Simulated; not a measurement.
## I on Mo(100): change of the work function: the clean slab

Plane-wave DFT, PBE, built-in PAW.

input.yaml reads:

```yaml
crystal:
  lattice:
    - [3.15, 0.0, 0.0]
    - [0.0, 3.15, 0.0]
    - [0.0, 0.0, 24.3]
  atoms:
    - { symbol: Mo, position: [0.0, 0.0, 0.3703703704] }
    - { symbol: Mo, position: [0.5, 0.5, 0.4351851852] }
    - { symbol: Mo, position: [0.0, 0.0, 0.5] }
    - { symbol: Mo, position: [0.5, 0.5, 0.5648148148] }
    - { symbol: Mo, position: [0.0, 0.0, 0.6296296296] }
kpoints:
  mp_grid: { grid: [10, 10, 1] }
hamiltonian:
  xc: pbe
scf:
  occupations: { method: fermi_dirac, width: 0.1 }
  convergence: { dr2_threshold: 1.0e-08 }
efield:
  axis: 3
  dipole_correction: true
  ramp_position: 0.97
  ramp_width: 0.06
relax:
  f_tol: 0.02
  max_steps: 60
  constraints: [{ sites: [0, 1] }]
output:
  write_potential: true
  write_density: true
  volumetric_format: npy
```

On the command line:

```console
$ dft run input.yaml --threads 4 --pin off --max-ram 12288MiB --backend cpu --events-out ev --progress --plain --runs-dir out
```

**Question.** What does this run give for the work function upper face, work function lower face and electron's electrostatic potential energy less the Fermi level against z?

In the vacuum the potential turns flat, and its height over the Fermi level, 3.99 eV, is the work function of the face beside that plateau.

The run keeps the 8 symmetry operations that it works with, so distortions that break them were not tested.

Relaxation path:

```
step  energy less that of the first step (eV)  largest force component (eV/Å)
   1                                   0.0000                          1.2580
   2                                  -0.0607                          1.1238
   3                                  -0.1289                          0.1330
   4                                  -0.1300                          0.0740
   5                                  -0.1311                          0.0029
```

The atoms that moved most (Å):

```
atom     dx     dy      dz  length
 Mo5  0.000  0.000  -0.148   0.148
 Mo4  0.000  0.000   0.040   0.040
 Mo3  0.000  0.000  -0.029   0.029
```

The relaxed structure:

```cif
data_structure
_symmetry_space_group_name_H-M 'P 1'
_symmetry_Int_Tables_number 1
_cell_length_a 3.1500
_cell_length_b 3.1500
_cell_length_c 24.3000
_cell_angle_alpha 90.000
_cell_angle_beta 90.000
_cell_angle_gamma 90.000
_cell_volume 241.12
loop_
_atom_site_label
_atom_site_type_symbol
_atom_site_fract_x
_atom_site_fract_y
_atom_site_fract_z
_atom_site_occupancy
Mo1 Mo 0.00000 0.00000 0.37037 1
Mo2 Mo 0.50000 0.50000 0.43519 1
Mo3 Mo 0.00000 0.00000 0.49881 1
Mo4 Mo 0.50000 0.50000 0.56648 1
Mo5 Mo 0.00000 0.00000 0.62352 1
```

Numbers from this step:

```yaml
work_function_upper_face: 3.896 eV
work_function_lower_face: 3.990 eV
dipole_along_the_normal: 0.005145 e·Å
step_between_the_vacuum_levels: -0.09384 eV
```

Running mean over 1.575 Å of the planar mean; the ramp of the sawtooth is left out. Electron's electrostatic potential energy less the Fermi level against z:

```
z (Å)  electron's electrostatic potential energy less the Fermi level (eV)
  3.0                                                                 3.99
  3.5                                                                 3.99
  4.0                                                                 3.99
  4.5                                                                 3.99
  5.0                                                                 3.98
  5.5                                                                 3.96
  6.0                                                                 3.90
  6.5                                                                 3.73
  7.0                                                                 3.24
  7.5                                                                 1.69
  8.0                                                                -2.54
  8.5                                                                -8.21
  9.0                                                                -11.5
  9.5                                                                -12.3
 10.0                                                                -12.5
 10.5                                                                -12.7
 11.0                                                                -13.0
 11.5                                                                -13.1
 12.0                                                                -12.9
 12.5                                                                -12.3
 13.0                                                                -12.1
 13.5                                                                -12.6
 14.0                                                                -14.0
 14.5                                                                -14.5
 15.0                                                                -13.2
 15.5                                                                -9.79
 16.0                                                                -4.27
 16.5                                                                0.745
 17.0                                                                 2.92
 17.5                                                                 3.56
 18.0                                                                 3.78
 18.5                                                                 3.86
 19.0                                                                 3.88
 19.5                                                                 3.89
 20.0                                                                 3.89
 20.5                                                                 3.90
 21.0                                                                 3.90
```

Measured cost of this study's runs, whether or not they are used above, all on 4 threads of Arm Neoverse V2, shared host:

| run | level | formula | atoms | k-mesh | cutoff | wall time |
| --- | --- | --- | --- | --- | --- | --- |
| relaxation of atoms | PBE | Mo | 5 | 10×10×1 | 420 eV | 25 s |
| relaxation of atoms and DOS | PBE | Mo20I | 21 | 5×5×1 | 420 eV | 4.6 min |
| relaxation of atoms and DOS | PBE | Mo10I | 22 | 5×5×1 | 420 eV | 4.1 min |
| relaxation of atoms | PBE | Mo5I | 6 | 10×10×1 | 420 eV | 39 s |
| SCF | PBEsol | Mo20I | 21 | 5×5×1 | 420 eV | 58 s |
| SCF | PBE | Mo20I | 21 | 5×5×1 | 1800 eV | 7.3 min |
| SCF | LDA | Mo20I | 21 | 5×5×1 | 420 eV | 55 s |
| SCF | RPBE | Mo20I | 21 | 5×5×1 | 420 eV | 54 s |
| relaxation of atoms (altered settings) | PBE | Mo | 5 | 10×10×1 | 420 eV | 30 s |

[Logs are printed without paths, hosts, clocks, repeated set-up lines and the standing remarks that a program may print on its own settings, such as how far it seeks lower states.]

[Hosts, paths, dates, database ids (printed as entryN), source tags and the programs' standing remarks are cut or masked in the printed files.]

[Maps of the electrostatic potential energy from the program leave out the sawtooth potential of an applied field or a dipole correction, so their vacuum need not be flat; planar profiles and work functions include it.]
